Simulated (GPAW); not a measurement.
# Near-edge structure at the P K edge of zinc-blende (GaP)₁₋ₓ(InP)ₓ at x = 0

Aim: the P K edge in zinc-blende (GaP)₁₋ₓ(InP)ₓ at x = 0, one member of a composition series.

Calculated with GPAW 26.7.0; X-ray absorption from dipole matrix elements to empty bands, plane-wave PAW LDA.

This is a report of a sequence of runs, with most program output left out.

### Step 1. The structure

Symmetry: F-43m, No. 216, cubic system. Conventional cell: a = 5.451 Å, b = 5.451 Å, c = 5.451 Å, α = 90.00°, β = 90.00°, γ = 90.00°. Ga has 4 P at 2.36 Å nearest. Nearest to P lie 4 Ga at 2.36 Å. 16-atom zinc-blende cell, 0 of 8 Ga sites taken by In at random, lattice constants typed for the ends and interpolated (Vegard). Farther neighbours are not listed.

Coordinates:

```cif
data_structure
_symmetry_space_group_name_H-M 'F-43m'
_symmetry_Int_Tables_number 216
_cell_length_a 5.4510
_cell_length_b 5.4510
_cell_length_c 5.4510
_cell_angle_alpha 90.000
_cell_angle_beta 90.000
_cell_angle_gamma 90.000
_cell_volume 161.97
loop_
_atom_site_label
_atom_site_type_symbol
_atom_site_symmetry_multiplicity
_atom_site_Wyckoff_symbol
_atom_site_fract_x
_atom_site_fract_y
_atom_site_fract_z
_atom_site_occupancy
Ga1 Ga 4 a 0.00000 0.00000 0.00000 1
P1 P 4 c 0.25000 0.75000 0.75000 1
```

### Step 2. Ground state of the crystal

A plain self-consistent run shows whether there is a gap, which decides the set-up of the core-hole run.

The input, scf.py:

```python
import numpy as np
from ase import Atoms
from ase.parallel import parprint, paropen
from gpaw import GPAW, PW, FermiDirac, Mixer, MixerDif, setup_paths
from gpaw.test import gen
setup_paths.insert(0, '.')
gen('P', name='nch1s', xcname='LDA', corehole=(1, 0, 0), write_xml=True)
from gpaw.mpi import world
world.barrier()

atoms = Atoms('GaPGaPGaPGaPGaPGaPGaPGaP',
    cell=[[0, 5.451, 5.451],
     [5.451, 0, 5.451],
     [5.451, 5.451, 0]],
    scaled_positions=[[0, 0, 0],
     [0.125, 0.125, 0.125],
     [0, 0, 0.5],
     [0.125, 0.125, 0.625],
     [0, 0.5, 0],
     [0.125, 0.625, 0.125],
     [0, 0.5, 0.5],
     [0.125, 0.625, 0.625],
     [0.5, 0, 0],
     [0.625, 0.125, 0.125],
     [0.5, 0, 0.5],
     [0.625, 0.125, 0.625],
     [0.5, 0.5, 0],
     [0.625, 0.625, 0.125],
     [0.5, 0.5, 0.5],
     [0.625, 0.625, 0.625]],
    pbc=True)
atoms.calc = calc = GPAW(legacy_gpaw=True, mode=PW(400, force_complex_dtype=True), xc='LDA', setups={1: 'nch1s'},
    kpts={'size': (4, 4, 4), 'gamma': True}, occupations=FermiDirac(0.05),
    charge=0, mixer=Mixer(0.1, 5, 50), maxiter=150,
    convergence={'density': 0.0001, 'eigenstates': 1e-6}, txt='scf.txt')
energy = atoms.get_potential_energy() + calc.get_reference_energy()
ef = calc.get_fermi_level()
out = dict(energy=energy, fermi=ef, forces=atoms.get_forces().tolist())
parprint(f'all-electron energy {energy:.4f} eV, Fermi level {ef:.4f} eV')
ev = np.array([[calc.get_eigenvalues(k, s) for k in range(len(calc.get_ibz_k_points()))] for s in range(calc.get_number_of_spins())])
out['homo'], out['lumo'], out['counts'] = ev[ev < ef].max(), ev[ev > ef].min(), sorted(set((ev < ef).sum((0, 2)).tolist()))
out['filled'] = (ev[:, 0] < ef).sum(1).tolist()
import json
with paropen('out.json', 'w') as f:
    json.dump(out, f)
```

Launch:

```console
$ OMP_NUM_THREADS=1 mpirun -n 4 gpaw python scf.py
```

It took 27 s on 4 MPI ranks of Arm Neoverse V2, shared host; peak memory 0.29 GiB.

The mesh shows a gap of 1.51 eV. The excited electron is kept all the same, so that all members of the series, with or without a gap, are treated alike.

### Step 3. Reference energy of the cell

The photon energy needs a difference of total energies, so the cell and mesh of the coming hole run are first run without a hole.

Edit scf.py of step 2 so:

```diff
@@ -32,3 +32,3 @@
 atoms.calc = calc = GPAW(legacy_gpaw=True, mode=PW(400, force_complex_dtype=True), xc='LDA', setups={1: 'nch1s'},
-    kpts={'size': (4, 4, 4), 'gamma': True}, occupations=FermiDirac(0.05),
+    kpts={'size': (3, 3, 3), 'gamma': True}, occupations=FermiDirac(0.02),
     charge=0, mixer=Mixer(0.1, 5, 50), maxiter=150,
```

Wall time 13 s (4 MPI ranks); peak memory 0.24 GiB; 51 s of CPU time.

Reference energy: -496728.056 eV with the cores included.

### Step 4. Spectrum with XCH, P atom 2

The holes are 7.7 Å apart. In GPAW the data set carries the hole's charge, so charge=0 means a charged cell and charge=-1 a neutral one. The excited electron is kept in the cell, where it fills the lowest empty states and screens the hole. After the field has converged, empty bands are computed with the density fixed and the dipole matrix elements are summed.

The absorber has 4 Ga at 2.36 Å (tetrahedral).

The input, xas.py:

```python
import numpy as np
from ase import Atoms
from ase.parallel import parprint, paropen
from gpaw import GPAW, PW, FermiDirac, Mixer, MixerDif, setup_paths
from gpaw.test import gen
setup_paths.insert(0, '.')
gen('P', name='fch1s', xcname='LDA', corehole=(1, 0, 1), write_xml=True)
from gpaw.mpi import world
world.barrier()

atoms = Atoms('GaPGaPGaPGaPGaPGaPGaPGaP',
    cell=[[0, 5.451, 5.451],
     [5.451, 0, 5.451],
     [5.451, 5.451, 0]],
    scaled_positions=[[0, 0, 0],
     [0.125, 0.125, 0.125],
     [0, 0, 0.5],
     [0.125, 0.125, 0.625],
     [0, 0.5, 0],
     [0.125, 0.625, 0.125],
     [0, 0.5, 0.5],
     [0.125, 0.625, 0.625],
     [0.5, 0, 0],
     [0.625, 0.125, 0.125],
     [0.5, 0, 0.5],
     [0.625, 0.125, 0.625],
     [0.5, 0.5, 0],
     [0.625, 0.625, 0.125],
     [0.5, 0.5, 0.5],
     [0.625, 0.625, 0.625]],
    pbc=True)
atoms.calc = calc = GPAW(legacy_gpaw=True, mode=PW(400, force_complex_dtype=True), xc='LDA', setups={1: 'fch1s'},
    kpts={'size': (3, 3, 3), 'gamma': True}, occupations=FermiDirac(0.04),
    charge=-1, mixer=Mixer(0.1, 5, 50), maxiter=150,
    convergence={'density': 0.0001, 'eigenstates': 1e-6}, txt='scf.txt')
energy = atoms.get_potential_energy() + calc.get_reference_energy()
ef = calc.get_fermi_level()
out = dict(energy=energy, fermi=ef, forces=atoms.get_forces().tolist())
parprint(f'all-electron energy {energy:.4f} eV, Fermi level {ef:.4f} eV')
ev = np.array([[calc.get_eigenvalues(k, s) for k in range(len(calc.get_ibz_k_points()))] for s in range(calc.get_number_of_spins())])
out['homo'], out['lumo'], out['counts'] = ev[ev < ef].max(), ev[ev > ef].min(), sorted(set((ev < ef).sum((0, 2)).tolist()))
out['filled'] = (ev[:, 0] < ef).sum(1).tolist()

from ase.units import Ha
from gpaw.xas import dipole_matrix_elements
nb = int(calc.get_number_of_electrons() / 2) + 166
top, nb = nb, nb + 8 + nb // 12
nscf = calc.fixed_density(kpts={'size': (4, 4, 4), 'gamma': True}, nbands=nb,
    convergence={'bands': top, 'eigenstates': 5e-3}, maxiter=60, txt='nscf.txt')
cell = atoms.cell.array
ops = [cell.T @ U.T @ np.linalg.inv(cell.T) for U in nscf.wfs.kd.symmetry.op_scc]
filled = [32]  # bands filled in the ground state, by spin
E = np.arange(-6, 30, 0.1)
fwhm = np.interp(E, [4, 25], [0.9, 3.5])
Y, X, zero, highest = 0, 0, 1e9, 1e9
for spin in range(nscf.get_number_of_spins()):
    wfs = nscf.wfs
    mine = wfs.bd.get_slice()  # this rank's bands
    A = dipole_matrix_elements(wfs.setups[1])
    eps = np.zeros((wfs.kd.nibzkpts, nb))
    d = np.zeros((3, A.shape[1], wfs.kd.nibzkpts, nb), complex)
    for kpt in wfs.kpt_u:
        if kpt.s == spin and 1 in kpt.P_ani:
            eps[kpt.k, mine] = kpt.eps_n * Ha
            d[:, :, kpt.k, mine] = (kpt.weight * wfs.nspins / 2) ** 0.5 * np.inner(A, kpt.P_ani[1])
    world.sum(eps)
    world.sum(d)
    T = np.einsum('amkn,bmkn->abkn', d, d.conj()).real
    T = sum(np.einsum('ai,ijkn,bj->abkn', R, T, R) for R in ops) / len(ops)
    empty = np.ones_like(eps, bool) & (np.arange(nb) >= filled[spin])
    zero, highest = min(zero, eps[empty].min()), min(highest, eps[:, top - 1].min())
    lines = [(eps, T, empty)] if spin == 0 else lines + [(eps, T, empty)]
for eps, T, empty in lines:
    f = np.einsum('aakn->akn', T).reshape(3, -1)
    x = eps.ravel() - zero
    w = np.interp(x, E, fwhm) / 2.35482
    g = np.exp(-0.5 * ((E[:, None] - x) / w) ** 2) / (w * (2 * np.pi) ** 0.5)
    Y = Y + (f * empty.ravel()) @ g.T
    X = X + (f * ~empty.ravel()) @ g.T
out.update(E=E.round(2).tolist(), xas=Y.tolist(), xes=X.tolist(), zero=zero, valid=highest - zero, nk=len(eps), nb=nb)
for i in range(0, len(E), 10):
    parprint(f'{E[i]:7.2f}', *(f'{v:10.3e}' for v in Y[:, i]))
import json
with paropen('out.json', 'w') as f:
    json.dump(out, f)
```

Launch:

```console
$ OMP_NUM_THREADS=1 mpirun -n 4 gpaw python xas.py
```

Wall time 1.7 min (4 MPI ranks); peak memory 0.42 GiB.

The P K spectrum, P atom 2, excited-electron core hole (neutral cell) (energy from the bottom of the conduction band, which holds the excited electron; intensity scaled to a mean of 1 over the first 20 eV):

| E (eV) | intensity |
| --- | --- |
| -2.0 | 0.00 |
| -1.5 | 0.00 |
| -1.0 | 0.00 |
| -0.5 | 0.00 |
| 0.0 | 0.07 |
| 0.5 | 0.40 |
| 1.0 | 1.19 |
| 1.5 | 1.64 |
| 2.0 | 1.41 |
| 2.5 | 1.12 |
| 3.0 | 1.03 |
| 3.5 | 1.96 |
| 4.0 | 2.20 |
| 4.5 | 1.43 |
| 5.0 | 1.09 |
| 5.5 | 0.89 |
| 6.0 | 0.99 |
| 6.5 | 1.40 |
| 7.0 | 1.50 |
| 7.5 | 1.17 |
| 8.0 | 0.99 |
| 8.5 | 1.03 |
| 9.0 | 1.01 |
| 9.5 | 0.88 |
| 10.0 | 0.76 |
| 10.5 | 0.72 |
| 11.0 | 0.72 |
| 11.5 | 0.77 |
| 12.0 | 0.83 |
| 12.5 | 0.88 |
| 13.0 | 0.93 |
| 13.5 | 0.97 |
| 14.0 | 0.95 |
| 14.5 | 0.90 |
| 15.0 | 0.83 |
| 15.5 | 0.78 |
| 16.0 | 0.77 |
| 16.5 | 0.78 |
| 17.0 | 0.79 |
| 17.5 | 0.79 |
| 18.0 | 0.77 |
| 18.5 | 0.75 |
| 19.0 | 0.72 |
| 19.5 | 0.71 |
| 20.0 | 0.71 |
| 20.5 | 0.72 |
| 21.0 | 0.71 |
| 21.5 | 0.69 |
| 22.0 | 0.67 |
| 22.5 | 0.66 |
| 23.0 | 0.67 |
| 23.5 | 0.72 |
| 24.0 | 0.78 |
| 24.5 | 0.84 |
| 25.0 | 0.88 |
| 25.5 | 0.89 |

Main maxima below 24 eV (height): 1.5 eV (1.64), 3.8 eV (2.32), 6.8 eV (1.53), 8.7 eV (1.04) and 13.6 eV (0.97). A K edge sees empty p states on the absorber.

The total-energy difference is 2147.30 eV. One term is added: -15.84 eV, since the hole is spin-paired here and a spin-polarised one costs that much less in the free atom (computed apart). The photon energy is then 2131.46 eV. The functional leaves an error in such absolute values: in the free atom LDA prices this hole 8.5 eV below PBE (computed apart), and PBE is itself good to a few eV.

### Step 5. Reference energy of the cell

The absorbing element, whose data set is made anew, changes for the next run, so it gets a reference energy of its own.

Edit scf.py of step 3 so:

```diff
@@ -6,3 +6,3 @@
 setup_paths.insert(0, '.')
-gen('P', name='nch1s', xcname='LDA', corehole=(1, 0, 0), write_xml=True)
+gen('Ga', name='nch1s', xcname='LDA', corehole=(1, 0, 0), write_xml=True)
 from gpaw.mpi import world
@@ -31,3 +31,3 @@
     pbc=True)
-atoms.calc = calc = GPAW(legacy_gpaw=True, mode=PW(400, force_complex_dtype=True), xc='LDA', setups={1: 'nch1s'},
+atoms.calc = calc = GPAW(legacy_gpaw=True, mode=PW(400, force_complex_dtype=True), xc='LDA', setups={0: 'nch1s'},
     kpts={'size': (3, 3, 3), 'gamma': True}, occupations=FermiDirac(0.02),
```

Launch:

```console
$ OMP_NUM_THREADS=1 mpirun -n 4 gpaw python scf.py
```

The job ended after 11 s (4 MPI ranks; peak memory 0.28 GiB; 43 s of CPU time).

Reference energy: -496728.056 eV with the cores included.

### Step 6. Spectrum with XCH, Ga atom 1

The holes are 7.7 Å apart. The excited electron is kept in the cell, where it fills the lowest empty states and screens the hole. After the field has converged, empty bands are computed with the density fixed and the dipole matrix elements are summed.

The absorber has 4 P at 2.36 Å (tetrahedral).

Edit xas.py of step 4 so:

```diff
@@ -6,3 +6,3 @@
 setup_paths.insert(0, '.')
-gen('P', name='fch1s', xcname='LDA', corehole=(1, 0, 1), write_xml=True)
+gen('Ga', name='fch1s', xcname='LDA', corehole=(1, 0, 1), write_xml=True)
 from gpaw.mpi import world
@@ -31,3 +31,3 @@
     pbc=True)
-atoms.calc = calc = GPAW(legacy_gpaw=True, mode=PW(400, force_complex_dtype=True), xc='LDA', setups={1: 'fch1s'},
+atoms.calc = calc = GPAW(legacy_gpaw=True, mode=PW(400, force_complex_dtype=True), xc='LDA', setups={0: 'fch1s'},
     kpts={'size': (3, 3, 3), 'gamma': True}, occupations=FermiDirac(0.04),
@@ -53,3 +53,3 @@
 E = np.arange(-6, 30, 0.1)
-fwhm = np.interp(E, [4, 25], [0.9, 3.5])
+fwhm = np.interp(E, [4, 25], [1.82, 3.5])
 Y, X, zero, highest = 0, 0, 1e9, 1e9
@@ -58,3 +58,3 @@
     mine = wfs.bd.get_slice()  # this rank's bands
-    A = dipole_matrix_elements(wfs.setups[1])
+    A = dipole_matrix_elements(wfs.setups[0])
     eps = np.zeros((wfs.kd.nibzkpts, nb))
@@ -62,5 +62,5 @@
     for kpt in wfs.kpt_u:
-        if kpt.s == spin and 1 in kpt.P_ani:
+        if kpt.s == spin and 0 in kpt.P_ani:
             eps[kpt.k, mine] = kpt.eps_n * Ha
-            d[:, :, kpt.k, mine] = (kpt.weight * wfs.nspins / 2) ** 0.5 * np.inner(A, kpt.P_ani[1])
+            d[:, :, kpt.k, mine] = (kpt.weight * wfs.nspins / 2) ** 0.5 * np.inner(A, kpt.P_ani[0])
     world.sum(eps)
```

Launch:

```console
$ OMP_NUM_THREADS=1 mpirun -n 4 gpaw python xas.py
```

The job ended after 55 s (4 MPI ranks; peak memory 0.42 GiB).

The Ga K spectrum, Ga atom 1, excited-electron core hole (neutral cell) (energy from the bottom of the conduction band, which holds the excited electron; intensity scaled to a mean of 1 over the first 20 eV):

| E (eV) | intensity |
| --- | --- |
| -2.0 | 0.00 |
| -1.5 | 0.00 |
| -1.0 | 0.01 |
| -0.5 | 0.05 |
| 0.0 | 0.15 |
| 0.5 | 0.32 |
| 1.0 | 0.55 |
| 1.5 | 0.79 |
| 2.0 | 1.02 |
| 2.5 | 1.24 |
| 3.0 | 1.47 |
| 3.5 | 1.66 |
| 4.0 | 1.71 |
| 4.5 | 1.56 |
| 5.0 | 1.32 |
| 5.5 | 1.09 |
| 6.0 | 0.94 |
| 6.5 | 0.90 |
| 7.0 | 0.93 |
| 7.5 | 0.97 |
| 8.0 | 0.95 |
| 8.5 | 0.91 |
| 9.0 | 0.88 |
| 9.5 | 0.92 |
| 10.0 | 1.00 |
| 10.5 | 1.08 |
| 11.0 | 1.13 |
| 11.5 | 1.13 |
| 12.0 | 1.09 |
| 12.5 | 1.05 |
| 13.0 | 1.01 |
| 13.5 | 1.00 |
| 14.0 | 0.99 |
| 14.5 | 0.97 |
| 15.0 | 0.93 |
| 15.5 | 0.90 |
| 16.0 | 0.88 |
| 16.5 | 0.88 |
| 17.0 | 0.90 |
| 17.5 | 0.91 |
| 18.0 | 0.89 |
| 18.5 | 0.86 |
| 19.0 | 0.81 |
| 19.5 | 0.79 |
| 20.0 | 0.78 |
| 20.5 | 0.79 |
| 21.0 | 0.81 |
| 21.5 | 0.81 |
| 22.0 | 0.80 |
| 22.5 | 0.78 |
| 23.0 | 0.74 |
| 23.5 | 0.71 |
| 24.0 | 0.69 |
| 24.5 | 0.68 |
| 25.0 | 0.69 |
| 25.5 | 0.72 |

Main maxima below 25 eV (height): 3.8 eV (1.72), 7.6 eV (0.97) and 11.2 eV (1.13). 

The energy difference (zero at 10381 eV) isn't read as a photon energy: for so heavy an absorber the terms left out (the hole's spin, the functional's error) amount to tens of eV or more.

### Step 7. Results

| Quantity | Value |
| --- | --- |
| absorber and edge | P K, atom 2 of the ground-state input (counted from 1) |
| surroundings | 4 Ga at 2.36 Å (tetrahedral) |
| highest intensity below 16 eV | 3.8 eV above the zero, height 2.32 |
| photon energy of the zero, with the added terms | 2131.5 eV (raw 2147.3 eV; LDA puts this hole about 8 eV below PBE, itself good to a few eV) |

What this shows: The P K edge of atom 2, with 4 Ga at 2.36 Å (tetrahedral), has its highest intensity of the first 16 eV at 3.8 eV above the zero, near 2135 eV in photon energy (LDA puts this hole about 8 eV below PBE, itself good to a few eV), 2.3 times the mean level of the first 20 eV (Gaussian full width 0.9 eV up to 4 eV, rising linearly to 3.5 eV at 25 eV). The mesh is coarse (0.25 Å⁻¹ between points), so small maxima may be mesh ripples. Lifetime broadening is put in by hand, and intensities beyond about 20 eV depend on it and on the partial waves; weight that the partial waves miss at high energy is lost.

[Logs are printed without paths, hosts, clocks, repeated set-up lines and the standing remarks that a program may print on its own settings, such as how far it seeks lower states.]

[Hosts, paths, dates, database ids (printed as entryN), source tags and the programs' standing remarks are cut or masked in the printed files.]

[Lists of maxima count a maximum above −3 eV only where it reaches 4 % of the highest in the window and stands out from its surroundings by 2 % of it (1.5 % where it reaches 55 %); shoulders and weaker maxima are passed over, and of the rest the first, up to two pre-edge ones and the few strongest are named.]
